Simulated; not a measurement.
# The WSi2N4 monolayer under a gate

How does the WSi2N4 monolayer take up charge from its gate?

Program: an electronic-structure code. Level of theory: plane-wave DFT, PBE-D3(BJ), built-in PAW. Results are calculated unless marked as measured.

**1. Set-up**

The cell holds 7 atoms: 4 N, 2 Si and 1 W. Its edges and angles: a = 2.920 Å, b = 2.920 Å, c = 45.201 Å, α = 90.0°, β = 90.0°, γ = 120.0°. Vacuum lies along c.

Structure file:

```xyz
7
Lattice="2.9200 0.0000 0.0000 -1.4600 2.5288 0.0000 0.0000 0.0000 45.2010" Properties=species:S:1:pos:R:3
N     0.0000    0.0000   19.0500
Si    0.0000    1.6859   19.5194
N     0.0000    1.6859   21.2694
W     0.0000    0.0000   22.6005
N     0.0000    1.6859   23.9316
Si    0.0000    1.6859   25.6816
N     0.0000    0.0000   26.1510
```

**2. Relaxation**

The starting cell is a guess, so the in-plane lattice and the atoms are relaxed first, with the slab cut off from its images along the normal.

input.yaml

```yaml
crystal:
  lattice:
    - [2.92, 0.0, 0.0]
    - [-1.46, 2.5287941791, 0.0]
    - [0.0, 0.0, 45.2010220828]
  atoms:
    - { symbol: "N", position: [0.0, 0.0, 0.421450647] }
    - { symbol: Si, position: [0.3333333333, 0.6666666667, 0.4318360821] }
    - { symbol: "N", position: [0.3333333333, 0.6666666667, 0.4705520207] }
    - { symbol: W, position: [0.0, 0.0, 0.5] }
    - { symbol: "N", position: [0.3333333333, 0.6666666667, 0.5294479793] }
    - { symbol: Si, position: [0.3333333333, 0.6666666667, 0.5681639179] }
    - { symbol: "N", position: [0.0, 0.0, 0.578549353] }
  periodic: [true, true, false]
kpoints:
  mp_grid: { grid: [12, 12, 1] }
hamiltonian:
  xc: pbe
  dispersion: d3bj
scf:
  occupations: { method: fermi_dirac, width: 0.05 }
  convergence: { dr2_threshold: 1.0e-09 }
relax:
  f_tol: 0.004
  max_steps: 90
  cell: {}
output:
  write_potential: true
  write_density: true
  volumetric_format: npy
```

Launch:

```
> dft run input.yaml --threads 4 --pin off --max-ram 16384MiB --backend cpu --events-out ev --progress --plain --runs-dir out
```

Numbers of over 12 decimals in the logs are rounded to 6 here.

The log of the run:

```text
Warning: relax.cell: scf.convergence.dr2_threshold = 1e-9 eV is looser than the 2.39361283304e-10 eV advised for a relaxation that steers and ends on the stress (1e-10 eV for each atom of the cell: 7, times the square of relax.cell.stress_2d_tol = 0.05 N/m over 17.1 Å (the atoms' height at the walk's start and 5 Å past either face), 2.924e-2 GPa, over a crystal's default 0.05). What an SCF threshold leaves in a stress goes as its square root, and in the free energy as the threshold itself, and one threshold admits the most on a small cell: [figures from the program's tests cut] Set scf.convergence.dr2_threshold to 2.39361283304e-10 eV or tighter. [rest of the remark cut]
Engine: dft, aarch64-unknown-linux-gnu
Pseudopotentials: kind: paw
Pseudopotential: N, paw, valence charge 5, recommended cutoff 420 eV (normal), N.paw
Pseudopotential: Si, paw, valence charge 4, recommended cutoff 420 eV (normal), Si.paw
Pseudopotential: W, paw, valence charge 14, recommended cutoff 420 eV (normal), W.paw
Functional definition: PBE
  parameter kappa = 0.804
  parameter beta = 0.066725
  exchange = pbe_x(kappa = kappa, mu = beta*pi^2/3)
  correlation = pbe_c(beta = beta)
Crystal: 7 atoms, lattice volume = 333.768 Å³
Basis set: ecut = 420 eV, 6463 PW (Γ), exchange–correlation on 40×40×640 points (8 copies of the dense FFT grid, shifted against one another)
Bands: 28, of which v1, the nominal top of the filled ones, is band 21 counted from 1 (20 counted from 0)
Symmetry: 12 space group operations
Space group: P-6m2 (ITA 187), of the structure as read, at distance tolerance 6.9e-5 Å
k-points: 19 of 144 (time reversal used)
Non-local potential: N, projectors of the file, l = 0: 2, l = 1: 2, l = 2: 1
Non-local potential: Si, projectors of the file, l = 0: 2, l = 1: 2, l = 2: 2
Non-local potential: W, projectors of the file, l = 0: 3, l = 1: 2, l = 2: 2, l = 3: 1
PAW form: soft (Blöchl's): semilocal exchange-correlation on the pseudo side does not see the compensation charge
PAW one-centre angular grid: N, 110 points (default); XC on 64 Gauss nodes
PAW one-centre angular grid: Si, 110 points (default); XC on 64 Gauss nodes
PAW one-centre angular grid: W, 590 points (default); XC on 64 Gauss nodes
Initial density: superposition of atomic densities (neutral atoms: chi_scale 0, normalization atom), corrected by the library's trained network
Initial wavefunctions: pseudopotential atomic-orbital guess
Functional: x = pbe(κ = 0.804, μ = 0.219515), c = pbe(β = 0.066725)
SCF iter   1: F=—  HF=-13200.373717 eV  |F-HF|=—  |Δ(HF+E_count)|=         —  Δρ=2.73e-3  dr2=9.49e-3  ethr=1.77e-3  ⟨swp⟩=15.7  Hψ=4987  notcnv=0  defer=1
preconditioner: auto → Resta (q_TF=auto, 1.931 Å⁻¹)  ε∞=2.0  [insulator: Δε(μ)=2.547 eV  Ē_g=11.936 eV  σ=0.050 eV  W_gap=1.00  n_scr=26 (ndim 8)  ℏωp=11.9 eV  f_vac=0.764  D(μ)=0.00/eV (n_scr^D=0)  ε∞_Penn≈2.0  vacuum switching on, ρ_ref=1.0e-2 e/Å³]
SCF iter   2: F=—  HF=-13200.377883 eV  |F-HF|=—  |Δ(HF+E_count)|=   4.17e-3  Δρ=1.38e-3  dr2=2.47e-3  ethr=2.26e-5  ⟨swp⟩=3.9  Hψ=1658  notcnv=0  defer=28
SCF iter   3: F=—  HF=-13200.380839 eV  |F-HF|=—  |Δ(HF+E_count)|=   2.96e-3  Δρ=5.51e-4  dr2=2.65e-3  ethr=5.87e-6  ⟨swp⟩=3.7  Hψ=1316  notcnv=0  defer=28
SCF iter   4: F=—  HF=-13200.380445 eV  |F-HF|=—  |Δ(HF+E_count)|=   3.94e-4  Δρ=1.28e-4  dr2=5.95e-5  ethr=5.87e-6  ⟨swp⟩=2.9  Hψ=817  notcnv=0  defer=28
SCF iter   5: F=—  HF=-13200.380366 eV  |F-HF|=—  |Δ(HF+E_count)|=   7.90e-5  Δρ=5.28e-5  dr2=8.74e-6  ethr=1.42e-7  ⟨swp⟩=3.7  Hψ=1293  notcnv=0  defer=28
SCF iter   6: F=—  HF=-13200.380367 eV  |F-HF|=—  |Δ(HF+E_count)|=   2.65e-7  Δρ=1.98e-5  dr2=1.57e-6  ethr=2.08e-8  ⟨swp⟩=3.3  Hψ=1166  notcnv=0  defer=28
SCF iter   7: F=—  HF=-13200.380427 eV  |F-HF|=—  |Δ(HF+E_count)|=   6.09e-5  Δρ=5.52e-6  dr2=6.82e-8  ethr=3.75e-9  ⟨swp⟩=3.2  Hψ=1077  notcnv=0  defer=28
SCF iter   8: F=—  HF=-13200.380428 eV  |F-HF|=—  |Δ(HF+E_count)|=   1.17e-7  Δρ=2.07e-6  dr2=8.48e-9  ethr=1.62e-10  ⟨swp⟩=3.6  Hψ=1266  notcnv=0  defer=28
SCF iter   9: F=-13200.380428 eV  HF=-13200.380428 eV  |F-HF|=4.18e-10  |Δ(HF+E_count)|=   2.79e-8  Δρ=4.87e-7  dr2=6.52e-10  ethr=2.38e-12  ⟨swp⟩=12.0  Hψ=5408  notcnv=0
SCF 1 converged in 9 iterations: F = -13200.380428 eV  dr2 = 6.52e-10
  greatest PAW one-centre occupation: 1.000 electrons in one spin orbital (limit 2), on the W atom at site 3 (counted from 0), in its partial waves of l = 0
relax step   1: F+E_penalty+E_count = -13200.38042758 eV  Δ(F+E_penalty+E_count) = +0.000e0 eV  max|allowed force component| = 1.852e0 eV/Å  Δτ_max = 0.0000 Å  P = -8.818 N/m  Ω = 333.768 Å³  fix = [c, alpha, beta]  reactions: c -0.000 N/m  (9 SCF iters, accepted)
Crystal: 7 atoms, lattice volume = 329.056 Å³
Basis set: ecut = 420 eV, 6391 PW (Γ), exchange–correlation on 40×40×640 points (8 copies of the dense FFT grid, shifted against one another)
Initial density: handed on by an earlier stage of this run
Initial wavefunctions: those handed on with the density
iter 1 solved again at ethr=6.56e-4 eV; its pass at ethr=3.10e-3 eV (dr2=2.75e-1 eV) is discarded
SCF iter   1: F=—  HF=-13200.624514 eV  |F-HF|=—  |Δ(HF+E_count)|=         —  Δρ=9.71e-3  dr2=2.80e-1  ethr=6.56e-4  ⟨swp⟩=2.6  Hψ=5164  notcnv=0
preconditioner: auto → Resta (q_TF=auto, 1.936 Å⁻¹)  ε∞=1.9  [insulator: Δε(μ)=1.970 eV  Ē_g=12.406 eV  σ=0.050 eV  W_gap=1.00  n_scr=26 (ndim 8)  ℏωp=11.9 eV  f_vac=0.771  D(μ)=0.00/eV (n_scr^D=0)  ε∞_Penn≈1.9  vacuum switching on, ρ_ref=1.1e-2 e/Å³]
SCF iter   2: F=—  HF=-13200.559215 eV  |F-HF|=—  |Δ(HF+E_count)|=   6.53e-2  Δρ=3.79e-3  dr2=3.99e-2  ethr=6.56e-4  ⟨swp⟩=3.9  Hψ=1078  notcnv=0  defer=1
SCF iter   3: F=—  HF=-13200.553299 eV  |F-HF|=—  |Δ(HF+E_count)|=   5.92e-3  Δρ=2.17e-3  dr2=1.04e-2  ethr=9.51e-5  ⟨swp⟩=4.7  Hψ=1400  notcnv=0  defer=26
SCF iter   4: F=—  HF=-13200.552895 eV  |F-HF|=—  |Δ(HF+E_count)|=   4.04e-4  Δρ=7.94e-4  dr2=2.41e-3  ethr=2.49e-5  ⟨swp⟩=3.2  Hψ=1137  notcnv=0  defer=26
SCF iter   5: F=—  HF=-13200.552469 eV  |F-HF|=—  |Δ(HF+E_count)|=   4.26e-4  Δρ=2.36e-4  dr2=1.23e-4  ethr=5.73e-6  ⟨swp⟩=3.3  Hψ=1107  notcnv=0  defer=26
SCF iter   6: F=—  HF=-13200.552479 eV  |F-HF|=—  |Δ(HF+E_count)|=   9.85e-6  Δρ=1.00e-4  dr2=3.63e-5  ethr=2.93e-7  ⟨swp⟩=3.6  Hψ=1246  notcnv=0  defer=26
SCF iter   7: F=—  HF=-13200.552541 eV  |F-HF|=—  |Δ(HF+E_count)|=   6.17e-5  Δρ=2.27e-5  dr2=8.27e-7  ethr=8.64e-8  ⟨swp⟩=3.1  Hψ=986  notcnv=0  defer=26
SCF iter   8: F=—  HF=-13200.552596 eV  |F-HF|=—  |Δ(HF+E_count)|=   5.55e-5  Δρ=3.09e-6  dr2=3.61e-8  ethr=1.97e-9  ⟨swp⟩=4.1  Hψ=1387  notcnv=0  defer=26
[...]
SCF 3 converged in 9 iterations: F = -13200.594948 eV  dr2 = 2.22e-10
relax step   3: F+E_penalty+E_count = -13200.59494768 eV  Δ(F+E_penalty+E_count) = -4.235e-2 eV  max|allowed force component| = 8.863e-2 eV/Å  Δτ_max = 0.0550 Å  P = +0.170 N/m  Ω = 326.809 Å³  energy of the carried Pulay correction = +4.694e-3 eV  fix = [c, alpha, beta]  reactions: c +0.000 N/m  (9 SCF iters, accepted)
[...]
relax step   4: F+E_penalty+E_count = -13200.59537673 eV  Δ(F+E_penalty+E_count) = -4.290e-4 eV  max|allowed force component| = 2.894e-2 eV/Å  Δτ_max = 0.0033 Å  P = +0.242 N/m  Ω = 326.835 Å³  energy of the carried Pulay correction = +4.676e-3 eV  fix = [c, alpha, beta]  reactions: c +0.000 N/m  (7 SCF iters, accepted)
[...]
relax step   5: F+E_penalty+E_count = -13200.59529022 eV  Δ(F+E_penalty+E_count) = +8.651e-5 eV  max|allowed force component| = 1.886e-2 eV/Å  Δτ_max = 0.0020 Å  P = -0.101 N/m  Ω = 327.037 Å³  energy of the carried Pulay correction = +4.539e-3 eV  fix = [c, alpha, beta]  reactions: c -0.000 N/m  (7 SCF iters, accepted)
[...]
relax step   6: F+E_penalty+E_count = -13200.59534082 eV  Δ(F+E_penalty+E_count) = -5.060e-5 eV  max|allowed force component| = 3.435e-4 eV/Å  Δτ_max = 0.0008 Å  P = -0.002 N/m  Ω = 326.990 Å³  energy of the carried Pulay correction = +4.570e-3 eV  fix = [c, alpha, beta]  reactions: c -0.000 N/m  (6 SCF iters, accepted)
[...]
relax step   7: F+E_penalty+E_count = -13200.59120942 eV  Δ(F+E_penalty+E_count) = +4.131e-3 eV  max|allowed force component| = 4.149e-4 eV/Å  Δτ_max = 0.0000 Å  P = -0.114 N/m  Ω = 326.990 Å³  fix = [c, alpha, beta]  reactions: c -0.000 N/m  stress off target by 1.14e-1 N/m on what of the cell is left free  SCF on the basis re-selected at this cell (its energy is not comparable with the rows above)  (5 SCF iters)
[...]
relax step   8: F+E_penalty+E_count = -13200.59128129 eV  Δ(F+E_penalty+E_count) = -7.187e-5 eV  max|allowed force component| = 1.260e-3 eV/Å  Δτ_max = 0.0003 Å  P = -0.007 N/m  Ω = 326.896 Å³  energy of the carried Pulay correction = +6.412e-5 eV  fix = [c, alpha, beta]  reactions: c -0.000 N/m  (6 SCF iters, accepted)
iter 1 solved again at ethr=2.48e-7 eV; its pass at ethr=3.10e-3 eV (dr2=1.04e-4 eV) is discarded
SCF iter   1: F=—  HF=-13200.591222 eV  |F-HF|=—  |Δ(HF+E_count)|=         —  Δρ=2.80e-6  dr2=1.29e-8  ethr=2.48e-7  ⟨swp⟩=7.3  Hψ=8031  notcnv=0
eigensolver tolerance schedule: the retry pair's looser diagonalisation over-reported the residual by 8077.10 of it (diagonalisation noise at 1.83 of the residual, at the tolerance the schedule requests for it); recorded, not acted on — ethr = c·dr2/N_el stays at c = 1.0e-1
preconditioner: auto → Resta (q_TF=auto, 1.938 Å⁻¹)  ε∞=1.9  [insulator: Δε(μ)=2.433 eV  Ē_g=12.324 eV  σ=0.050 eV  W_gap=1.00  n_scr=26 (ndim 8)  ℏωp=12.0 eV  f_vac=0.767  D(μ)=0.00/eV (n_scr^D=0)  ε∞_Penn≈1.9  vacuum switching on, ρ_ref=1.1e-2 e/Å³]
SCF iter   2: F=—  HF=-13200.591251 eV  |F-HF|=—  |Δ(HF+E_count)|=   2.81e-5  Δρ=1.58e-6  dr2=9.37e-9  ethr=3.07e-11  ⟨swp⟩=7.4  Hψ=2556  notcnv=0
SCF iter   3: F=—  HF=-13200.591251 eV  |F-HF|=—  |Δ(HF+E_count)|=   1.32e-9  Δρ=9.27e-7  dr2=1.82e-9  ethr=2.23e-11  ⟨swp⟩=2.9  Hψ=775  notcnv=0
SCF iter   4: F=-13200.591251 eV  HF=-13200.591251 eV  |F-HF|=1.75e-10  |Δ(HF+E_count)|=  2.29e-10  Δρ=5.89e-7  dr2=6.24e-10  ethr=2.38e-12  ⟨swp⟩=22.0  Hψ=5708  notcnv=0
SCF 9 converged in 4 iterations: F = -13200.591251 eV  dr2 = 6.24e-10
relax step   9: F+E_penalty+E_count = -13200.59125058 eV  Δ(F+E_penalty+E_count) = +3.071e-5 eV  max|allowed force component| = 1.229e-3 eV/Å  Δτ_max = 0.0000 Å  P = -0.008 N/m  Ω = 326.896 Å³  fix = [c, alpha, beta]  reactions: c -0.000 N/m  stress off target by 7.99e-3 N/m on what of the cell is left free  SCF on the basis re-selected at this cell (its energy is not comparable with the rows above)  (4 SCF iters)
basis re-selected at this cell: Δ(F+E_penalty+E_count) = +3.071e-5 eV, ΔP = -0.001 N/m vs the last step (what re-selecting the basis moved, of the pressure what is left beyond the Pulay correction that the steps carried, after the strain that the cell walked since its last selection, with what the two solves' SCF thresholds leave and, on support functions, any second-order correction that the steps lacked; it is no m [...]
WARN: The output density's exchange-correlation potential varies sharply where the density is thin. Do not read a vacuum level from v_tot or v_xc, or from such a field of the output density. On a cell that repeats whose density bears no net charge and no dipole along the vacuum's axis use v_es (v_loc + v_h of the components); under efield.dipole_correction with no amplitude use v_es + v_field, which holds any externa [...]
SCF converged after 4 iterations
Free energy (F): -13200.591251 eV
Harris-Foulkes:  -13200.591251 eV  (|F-HF|=1.75e-10)
Internal energy: -13200.591251 eV  (E = F + TS)
E sigma→0 (E₀):  -13200.591251 eV
Fermi energy:    -4.145627 eV
--- Per-component energies (eV) ---
  E_band       = -861.891279
  E_kinetic    = 1076.522430
  E_local      = -192709.397737  (includes V_loc(G=0)·N_el)
  E_nonlocal   = 229.691541
  E_hartree    = 95697.419777
  E_xc         = -623.599910
  E_vxc        = -645.823565  (∫ρ·V_xc dr)
  E_paw        = -10098.288208  (= ΣΔE_a)
  E_vpaw       = -207.718950  (= ΣTr[D̂ρ^β])
  E_aug_tail   = 0.000359  (compensation charges beyond the density's cutoff)
  E_ewald      = 93228.893804
  E_disp       = -1.833307  (pairwise vdW)
  E_smearing   = -0.000000  (= −TS)
  E_closure    = 0.000000  (closes the sum)
  Σ components = -13200.591251   (vs F -13200.591251, Δ=0.00e0)
--- Forces (eV/Å), atoms counted from 1 ---
  atom   1  N     -0.00000000    -0.00000000     0.00035670
  atom   2  Si     0.00000000     0.00000000     0.00072460
  atom   3  N      0.00000000    -0.00000000    -0.00122892
  atom   4  W     -0.00000000    -0.00000000     0.00000000
  atom   5  N      0.00000000    -0.00000000     0.00122892
  atom   6  Si     0.00000000     0.00000000    -0.00072460
  atom   7  N      0.00000000    -0.00000000    -0.00035670
  max |Σ_I F_I| component: 6.75e-16 eV/Å
--- 2D stress c σ (N/m, compression-positive) ---
       -0.007989      -0.000000      -0.000000
        0.000000      -0.007989      -0.000000
       -0.000000      -0.000000      -0.000000
  P = ½ c Tr σ = -0.0080 N/m
--- Band table (eV; the first three rows and the last of 19) ---
  k-point 0: bands = [... 17 lower, -7.8788, -7.8192, -7.8192, -5.3445, -2.2245, -2.2245, -1.5671 (-1.5671°), -1.5671 (-1.5671°), ... 3 higher]
  k-point 1: bands = [... 17 lower, -8.1170, -7.9690, -7.6428, -5.4295, -2.4442, -2.2255, -1.7807 (-1.7807°), -1.3561 (-1.3561°), ... 3 higher]
  k-point 2: bands = [... 17 lower, -8.3998, -8.3368, -7.7021, -5.8298, -2.5291, -2.1963, -1.8135, -0.8415 (-0.8415°), ... 3 higher]
  k-point 18: bands = [... 17 lower, -9.6160, -7.6960, -6.9509, -5.6497, -2.8756, -1.8781, -0.5577, -0.1811, ... 3 higher]
  ° read free of the cell's end (the report's vacuum.weakly_bound_levels)
--- Relaxed structure (7 steps of the walk, 7 accepted, 2 SCFs on fresh bases) ---
  F+E_penalty+E_count = -13200.59125058 eV   max|allowed force component| = 1.229e-3 eV/Å   (the final SCF, on the basis selected at the relaxed cell)
  cell:  # Å, volume = 326.8961 Å³
    - [2.889784, 0, 0]
    - [-1.444892, 2.502627, 0]
    - [0, 0, 45.2010220828]
  atoms:
    - { symbol: N, position: [1.0617738214382653e-17, -5.126888437033531e-17, 0.421718] }
    - { symbol: Si, position: [0.333333, 0.666667, 0.433288] }
    - { symbol: N, position: [0.333333, 0.666667, 0.472041] }
    - { symbol: W, position: [1.0573552618555012e-17, -5.1357255561990615e-17, 0.500000] }
    - { symbol: N, position: [0.333333, 0.666667, 0.527959] }
    - { symbol: Si, position: [0.333333, 0.666667, 0.566712] }
    - { symbol: N, position: [1.052936702272734e-17, -5.1445626753645935e-17, 0.578282] }
```

Run time: 52 s. Hardware: 4 threads of Arm Neoverse V1, shared host; peak memory 0.67 GiB; 3.4 min of CPU time.

Step by step:

```
step  energy less that of the first step (eV)  largest force component (eV/Å)  volume (Å³)
   1                                   0.0000                          1.8517       333.77
   2                                  -0.1722                          0.8525       329.06
   3                                  -0.2145                          0.0886       326.81
   4                                  -0.2149                          0.0289       326.83
   5                                  -0.2149                          0.0189       327.04
   6                                  -0.2149                          0.0003       326.99
  7*                                  -0.2108                          0.0004       326.99
   8                                  -0.2109                          0.0013       326.90
  9*                                  -0.2108                          0.0012       326.90
```

Relaxation steps marked * repeat the geometry before them on a plane-wave basis chosen anew for their cell, so energy and pressure can jump there.

The run keeps the 12 symmetry operations that it works with, so distortions that break them were not tested.

```
cell as run  before  after  change
      a (Å)   2.920  2.890  -1.0 %
      b (Å)   2.920  2.890  -1.0 %
```

The atoms that moved most (Å, along periodic axes as changes of fractional coordinates times the final cell, across vacuum about the mean position):

```
atom     dx     dy      dz  length
  N5  0.000  0.000  -0.067   0.067
  N3  0.000  0.000   0.067   0.067
 Si6  0.000  0.000  -0.066   0.066
 Si2  0.000  0.000   0.066   0.066
  N7  0.000  0.000  -0.012   0.012
  N1  0.000  0.000   0.012   0.012
```

The relaxed structure:

```xyz
7
Lattice="2.8898 0.0000 0.0000 -1.4449 2.5026 0.0000 0.0000 0.0000 45.2010" Properties=species:S:1:pos:R:3
N     0.0000    0.0000   19.0621
Si    0.0000    1.6684   19.5851
N     0.0000    1.6684   21.3368
W     0.0000    0.0000   22.6005
N     0.0000    1.6684   23.8643
Si    0.0000    1.6684   25.6159
N     0.0000    0.0000   26.1389
```

This step gave:

* gap on the k-mesh: 2.433 eV

The lattice constant a goes from 2.920 to 2.890 Å.

[end of part 1 of 4]

[Logs are printed without paths, hosts, clocks, repeated set-up lines and the standing remarks that a program may print on its own settings, such as how far it seeks lower states.]

[Hosts, paths, dates, database ids (printed as entryN), source tags and the programs' standing remarks are cut or masked in the printed files.]

[Maps of the electrostatic potential energy from the program leave out the sawtooth potential of an applied field or a dipole correction, so their vacuum need not be flat; planar profiles and work functions include it.]
